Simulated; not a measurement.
**GeCl2 (model cell, started as rutile): a soft mode frozen in**

Aim: this structure of GeCl2 (model cell, started as rutile) is to be tested for unstable modes, and one is followed downhill.

Method: DFT r2SCAN, scalar-relativistic, plane waves, PAW.

Most raw output is cut from this account.

The structure was built from a prototype and need not be the compound's stable phase.

**1. The structure**

It takes space group P4_2/mnm (No. 136, tetragonal). The conventional cell has a = 6.321 Å, b = 6.321 Å, c = 3.945 Å, α = 90.00°, β = 90.00°, γ = 90.00°. Nearest to Ge lie 6 Cl at 2.67 Å. Nearest to Cl lie 3 Ge at 2.67 Å. Farther neighbours and most contacts between anions are not listed.

**2. Response at finite wavevector**

The cell comes from relaxations at this level that are not shown. The mesh has a single point along some directions, so zone-edge points there are not solved. Linear response on a 1×1×2 q mesh gives force constants as far as a supercell of that size would, and the tensors from the zone-centre run are typed in so that the long-range dipole term is interpolated apart.

input.yaml reads:

```yaml
crystal:
  lattice:
    - [6.3207850091, 0.0, 0.0]
    - [0.0, 6.3207850091, 0.0]
    - [0.0, 0.0, 3.9452370847]
  atoms:
    - { symbol: Ge, position: [0.0, 0.0, 0.0] }
    - { symbol: Ge, position: [0.5, 0.5, 0.5] }
    - { symbol: Cl, position: [0.2986439101, 0.2986439101, 0.0] }
    - { symbol: Cl, position: [0.7013560899, 0.7013560899, 0.0] }
    - { symbol: Cl, position: [0.7986439101, 0.2013560899, 0.5] }
    - { symbol: Cl, position: [0.2013560899, 0.7986439101, 0.5] }
kpoints:
  mp_grid: { grid: [4, 4, 8] }
hamiltonian:
  xc: r2scan
scf:
  occupations: { method: fixed }
output:
  eigenvalues: true
phonons:
  method: dfpt
  qmesh: [1, 1, 2]
  temperatures: { t_max: 1000, t_step: 50 }
  qpath:
    path:
      - [[0.0, 0.0, 0.0], [0.0, 0.5, 0.0], [0.5, 0.5, 0.0], [0.0, 0.0, 0.0], [0.0, 0.0, 0.5], [0.0, 0.5, 0.5], [0.5, 0.5, 0.5], [0.0, 0.0, 0.5]]
      - [[0.0, 0.5, 0.0], [0.0, 0.5, 0.5]]
      - [[0.5, 0.5, 0.0], [0.5, 0.5, 0.5]]
    npoints: 10
  non_analytic_term:
    high_frequency_dielectric_tensor: [[5.5075, 0.0, 0.0], [0.0, 5.5075, 0.0], [0.0, 0.0, 5.1782]]
    born_effective_charges:
      - { species: Ge, tensor: [[4.0385, 0.7144, 0.0], [0.7144, 4.0385, 0.0], [0.0, 0.0, 4.1972]] }
      - { species: Ge, tensor: [[4.0385, -0.7144, 0.0], [-0.7144, 4.0385, 0.0], [0.0, 0.0, 4.1972]] }
      - { species: Cl, tensor: [[-2.0193, -1.7481, 0.0], [-1.7481, -2.0193, 0.0], [0.0, 0.0, -2.0986]] }
      - { species: Cl, tensor: [[-2.0193, -1.7481, 0.0], [-1.7481, -2.0193, 0.0], [0.0, 0.0, -2.0986]] }
      - { species: Cl, tensor: [[-2.0193, 1.7481, 0.0], [1.7481, -2.0193, 0.0], [0.0, 0.0, -2.0986]] }
      - { species: Cl, tensor: [[-2.0193, 1.7481, 0.0], [1.7481, -2.0193, 0.0], [0.0, 0.0, -2.0986]] }
    source: "zone-centre run at this cell"
```

Launch:

```console
$ dft run input.yaml --threads 8 --pin off --max-ram 14336MiB --backend cpu --events-out ev --progress --plain --runs-dir out
```

The job ended after 4.8 min (8 threads of Arm Neoverse N1, shared host; peak memory 3.6 GiB).

Numbers from this step:

* gap on the k-mesh: 2.197 eV
* volume per atom: 26.27 Å³
* sum-rule residual before enforcement: 1.31e-4 eV/Å²
* point group: 4/mmm
* highest optical mode at the zone centre (no LO-TO term): 246.9 cm⁻¹
* lowest optical zone-centre mode: -100.9 cm⁻¹
* lowest mode on the q mesh (acoustic modes at Γ apart): -104.7 cm⁻¹
* highest frequency at a solved wavevector (no LO-TO term at Γ): 246.9 cm⁻¹

Frequencies (cm⁻¹) solved at each irreducible wavevector; negative means imaginary. Frequencies by wavevector, by row:

| q in reciprocal lattice units | star | mode 1 | mode 2 | mode 3 | mode 4 | mode 16 | mode 17 | mode 18 |
| --- | --- | --- | --- | --- | --- | --- | --- | --- |
| 0 0 0 | 1 | -100.9 | -100.9 | -98.5 | -19.1 | 177.7 | 199.1 | 246.9 |
| 0 0 -0.5 | 1 | -104.7 | -104.7 | 64.2 | 64.2 | 141.8 | 209.6 | 209.6 |

Symmetry leaves 2 wavevectors to solve. The lowest mode among them, the acoustic zeros apart, lies at q = (0, 0, -0.5) and is imaginary, 104.7i cm⁻¹, so the energy falls along it.

**3. The mode frozen in, largest atomic shift 0 Å**

The mode followed lies at q = (0, 0, -0.5) with frequency 104.7i cm⁻¹ and is 2-fold degenerate, the softest among the wavevectors solved. At small amplitude the distorted cell has space group no. 96 by a symmetry search on the positions. The undistorted cell that holds it gives the zero of energy on the same k mesh.

System of this step: GeCl2 (model cell, started as rutile). Symmetry: P4_2/mnm, No. 136, tetragonal system. The conventional cell has a = 6.321 Å, b = 6.321 Å, c = 3.945 Å, α = 90.00°, β = 90.00°, γ = 90.00°. Nearest to Ge lie 6 Cl at 2.67 Å. Nearest to Cl lie 3 Ge at 2.67 Å. Farther neighbours and most contacts between anions are not listed.

input.yaml reads:

```yaml
crystal:
  lattice:
    - [6.3207850091, 0.0, 0.0]
    - [0.0, 6.3207850091, 0.0]
    - [0.0, 0.0, 7.8904741693]
  atoms:
    - { symbol: Ge, position: [0.0, 0.0, 0.0] }
    - { symbol: Ge, position: [0.0, 0.0, 0.5] }
    - { symbol: Ge, position: [0.5, 0.5, 0.25] }
    - { symbol: Ge, position: [0.5, 0.5, 0.75] }
    - { symbol: Cl, position: [0.2986439101, 0.2986439101, 0.0] }
    - { symbol: Cl, position: [0.2986439101, 0.2986439101, 0.5] }
    - { symbol: Cl, position: [0.7013560899, 0.7013560899, 0.0] }
    - { symbol: Cl, position: [0.7013560899, 0.7013560899, 0.5] }
    - { symbol: Cl, position: [0.7986439101, 0.2013560899, 0.25] }
    - { symbol: Cl, position: [0.7986439101, 0.2013560899, 0.75] }
    - { symbol: Cl, position: [0.2013560899, 0.7986439101, 0.25] }
    - { symbol: Cl, position: [0.2013560899, 0.7986439101, 0.75] }
kpoints:
  mp_grid: { grid: [4, 4, 4] }
hamiltonian:
  xc: r2scan
scf:
  occupations: { method: gaussian, width: 0.02 }
output:
  forces: true
  stress: true
  eigenvalues: true
```

Run time: 11 s. Hardware: 8 threads; peak memory 2.1 GiB; 84 s of CPU time.

This step gave:

| Item | Value |
| --- | --- |
| pressure | 0.001652 GPa |
| energy from the undistorted cell | 0 meV/atom |

At this level the gap is 2.20 eV on the k-mesh of the self-consistent run, which can miss the band edges.

**4. The mode frozen in, largest atomic shift 0.22 Å**

The atoms are moved along the unstable eigenvector, the largest shift by 0.22 Å, with the cell fixed.

input.yaml reads:

```yaml
crystal:
  lattice:
    - [6.3207850091, 0.0, 0.0]
    - [0.0, 6.3207850091, 0.0]
    - [0.0, 0.0, 7.8904741693]
  atoms:
    - { symbol: Ge, position: [-0.0191294813, 0.0191294813, 0.0] }
    - { symbol: Ge, position: [0.0191294813, -0.0191294813, 0.5] }
    - { symbol: Ge, position: [0.5191294813, 0.5191294813, 0.25] }
    - { symbol: Ge, position: [0.4808705187, 0.4808705187, 0.75] }
    - { symbol: Cl, position: [0.2916012524, 0.3056865678, -0.0267158085] }
    - { symbol: Cl, position: [0.3056865678, 0.2916012524, 0.5267158085] }
    - { symbol: Cl, position: [0.6943134322, 0.7083987476, 0.0267158085] }
    - { symbol: Cl, position: [0.7083987476, 0.6943134322, 0.4732841915] }
    - { symbol: Cl, position: [0.8056865678, 0.2083987476, 0.2232841915] }
    - { symbol: Cl, position: [0.7916012524, 0.1943134322, 0.7767158085] }
    - { symbol: Cl, position: [0.2083987476, 0.8056865678, 0.2767158085] }
    - { symbol: Cl, position: [0.1943134322, 0.7916012524, 0.7232841915] }
kpoints:
  mp_grid: { grid: [4, 4, 4] }
hamiltonian:
  xc: r2scan
scf:
  occupations: { method: gaussian, width: 0.02 }
output:
  forces: true
  stress: true
  eigenvalues: true
```

Elapsed: 14 s, on 8 threads; peak memory 1.7 GiB.

This step gave:

- pressure: 1.850 GPa
- gap on the k-mesh: 2.211 eV
- energy from the undistorted cell: -19.95 meV/atom

The energy, extrapolated to zero smearing, is -19.95 meV/atom against the undistorted cell.

The run ends at a pressure of 1.85 GPa, with forces up to 0.12 eV/Å.

**5. Energy along the mode, all amplitudes (two of the runs are shown above)**

An imaginary frequency means negative curvature, so the energy should fall and then rise again as anharmonic terms take over.

Numbers from this step:

```yaml
depth_at_the_lowest_point_sampled: 19.95 meV/atom
largest_atomic_shift_at_that_point: 0.22 Å
```

Energy from the parent against largest atomic shift:

| largest atomic shift (Å) | energy from the parent (meV/atom) |
| --- | --- |
| 0.000 | 0 |
| 0.040 | -1.21 |
| 0.080 | -4.62 |
| 0.140 | -12.2 |
| 0.220 | -20.0 |
| 0.320 | -3.15 |
| 0.450 | 136 |

Displacement at unit largest shift by atom:

| atom | x (Å) | y (Å) | z (Å) | size |
| --- | --- | --- | --- | --- |
| Ge1 | -0.550 | 0.550 | 0.000 | 0.778 |
| Ge2 | 0.550 | -0.550 | 0.000 | 0.778 |
| Ge3 | 0.550 | 0.550 | 0.000 | 0.778 |
| Ge4 | -0.550 | -0.550 | 0.000 | 0.778 |
| Cl5 | -0.202 | 0.202 | -0.958 | 1.000 |
| Cl6 | 0.202 | -0.202 | 0.958 | 1.000 |
| Cl7 | -0.202 | 0.202 | 0.958 | 1.000 |
| Cl8 | 0.202 | -0.202 | -0.958 | 1.000 |
| Cl9 | 0.202 | 0.202 | -0.958 | 1.000 |
| Cl10 | -0.202 | -0.202 | 0.958 | 1.000 |
| Cl11 | 0.202 | 0.202 | 0.958 | 1.000 |
| Cl12 | -0.202 | -0.202 | -0.958 | 1.000 |

The lowest of the steps tried is at 0.22 Å, 20.0 meV/atom below the parent; the bottom of the well need not coincide with a step.

**6. Relaxation from the frozen mode**

Starting from the lowest point found, all atoms and the cell are let go, so that strain and other modes of the same symmetry can join in.

Changes to input.yaml since step 4:

```diff
@@ -23,3 +23,3 @@
 scf:
-  occupations: { method: gaussian, width: 0.02 }
+  occupations: { method: fixed }
 output:
@@ -28 +28,6 @@
   eigenvalues: true
+relax:
+  adjacent_minimum: "off"
+  f_tol: 0.002
+  max_steps: 120
+  cell: { stress_tol: 0.03 }
```

The job ended after 2.9 min (8 threads; peak memory 2.1 GiB; 22 min of CPU time).

Step by step:

| step | energy less that of the first step (eV) | largest force component (eV/Å) | pressure (GPa) | volume (Å³) |
| --- | --- | --- | --- | --- |
| 1 | 0.0000 | 0.1156 | 1.85 | 315.24 |
| 2 | -0.2124 | 0.2265 | -0.65 | 343.90 |
| 3 | -0.2522 | 0.2088 | -0.68 | 345.49 |
| 4 | -0.3491 | 0.1315 | -0.31 | 348.41 |
| 5 | -0.3639 | 0.1424 | 0.45 | 354.31 |
| 6 | -0.3685 | 0.0495 | -0.25 | 357.66 |
| 7 | -0.3834 | 0.0101 | 0.06 | 353.55 |
| 8 | -0.3834 | 0.0073 | -0.06 | 355.52 |
| 9 | -0.3838 | 0.0006 | 0.00 | 354.58 |
| 10* | -0.3895 | 0.0006 | 0.00 | 354.58 |

Relaxation steps marked * repeat the geometry before them on a plane-wave basis chosen anew for their cell, so energy and pressure can jump there.

Forces are held to the 8 operations that the run works with; a distortion that breaks them can't arise in this run.

| conventional cell, symmetrised | before | after | change |
| --- | --- | --- | --- |
| a (Å) | 6.321 | 6.360 | +0.6 % |
| b (Å) | 6.321 | 6.360 | +0.6 % |
| c (Å) | 7.890 | 8.767 | +11.1 % |
| volume (Å³/atom) | 26.27 | 29.55 | +12.5 % |

The atoms that moved most (Å, as changes of fractional coordinates times the final cell):

| atom | dx | dy | dz | length |
| --- | --- | --- | --- | --- |
| Cl9 | 0.236 | 0.193 | -0.228 | 0.381 |
| Cl6 | 0.236 | -0.193 | 0.228 | 0.381 |
| Cl5 | -0.193 | 0.236 | -0.228 | 0.381 |
| Cl10 | -0.193 | -0.236 | 0.228 | 0.381 |
| Cl12 | -0.236 | -0.193 | -0.228 | 0.381 |
| Cl7 | -0.236 | 0.193 | 0.228 | 0.381 |
| Cl11 | 0.193 | 0.236 | 0.228 | 0.381 |
| Cl8 | 0.193 | -0.236 | -0.228 | 0.381 |

Final coordinates:

```
Ge Cl
1.0
     6.35963    0.00000    0.00000
     0.00000    6.35963    0.00000
     0.00000    0.00000    8.76692
Ge Cl
4 8
Direct
  0.97028 0.02972 0.00000
  0.02972 0.97028 0.50000
  0.52972 0.52972 0.25000
  0.47028 0.47028 0.75000
  0.26120 0.34280 0.94730
  0.34280 0.26120 0.55270
  0.65720 0.73880 0.05270
  0.73880 0.65720 0.44730
  0.84280 0.23880 0.19730
  0.76120 0.15720 0.80270
  0.23880 0.84280 0.30270
  0.15720 0.76120 0.69730
```

This step gave:

```yaml
pressure: 0.002176 GPa
gap_on_the_k_mesh: 3.086 eV
volume_per_atom: 29.55 Å³
```

The distorted start has space group P4_32_12; the relaxation ends in P4_32_12.

**7. What came out**

* unstable mode of the parent: q = (0, 0, -0.5), 105i cm⁻¹
* depth at the lowest point sampled: 20.0 meV/atom
* largest atomic shift at that point: 0.22 Å
* space group reached (within 0.01 Å): P4_32_12
* energy gained over the parent (first relaxation, on the mesh of the frozen mode): 52.4 meV/atom
* volume per atom, phase reached: 29.5 Å³
* gap on the k-mesh, phase reached: 3.09 eV

What this shows: Along this mode the structure falls into P4_32_12, 52.4 meV/atom below the parent. At the parent's cell the well is 19.95 meV/atom deep on the steps tried, with its lowest point at a shift of 0.22 Å. Relaxing atoms and cell changes the gain by +32.46 meV/atom against the lowest step (energies at zero smearing). Most of the total comes from this relaxation. The modes of the phase reached were not computed on this path. Of the 6 patterns followed to their end from this parent, this one reaches the lowest energy. Each path keeps the symmetry of its pattern, so a lower phase may lie along a pattern not tried. The q mesh is too sparse to interpolate, so only the solved wavevectors are given. The program warns that the interpolation holds no quadrupole term, so branches close to Γ can be off in this crystal. The volume moved by more than a tenth on the k mesh of the start, so the energy gain is rough. The starting cell was built on a prototype and not taken from a measurement, so the phase need not exist.

[Logs are printed without paths, hosts, clocks, repeated set-up lines and the standing remarks that a program may print on its own settings, such as how far it seeks lower states.]

[Hosts, paths, dates, database ids (printed as entryN), source tags and the programs' standing remarks are cut or masked in the printed files.]
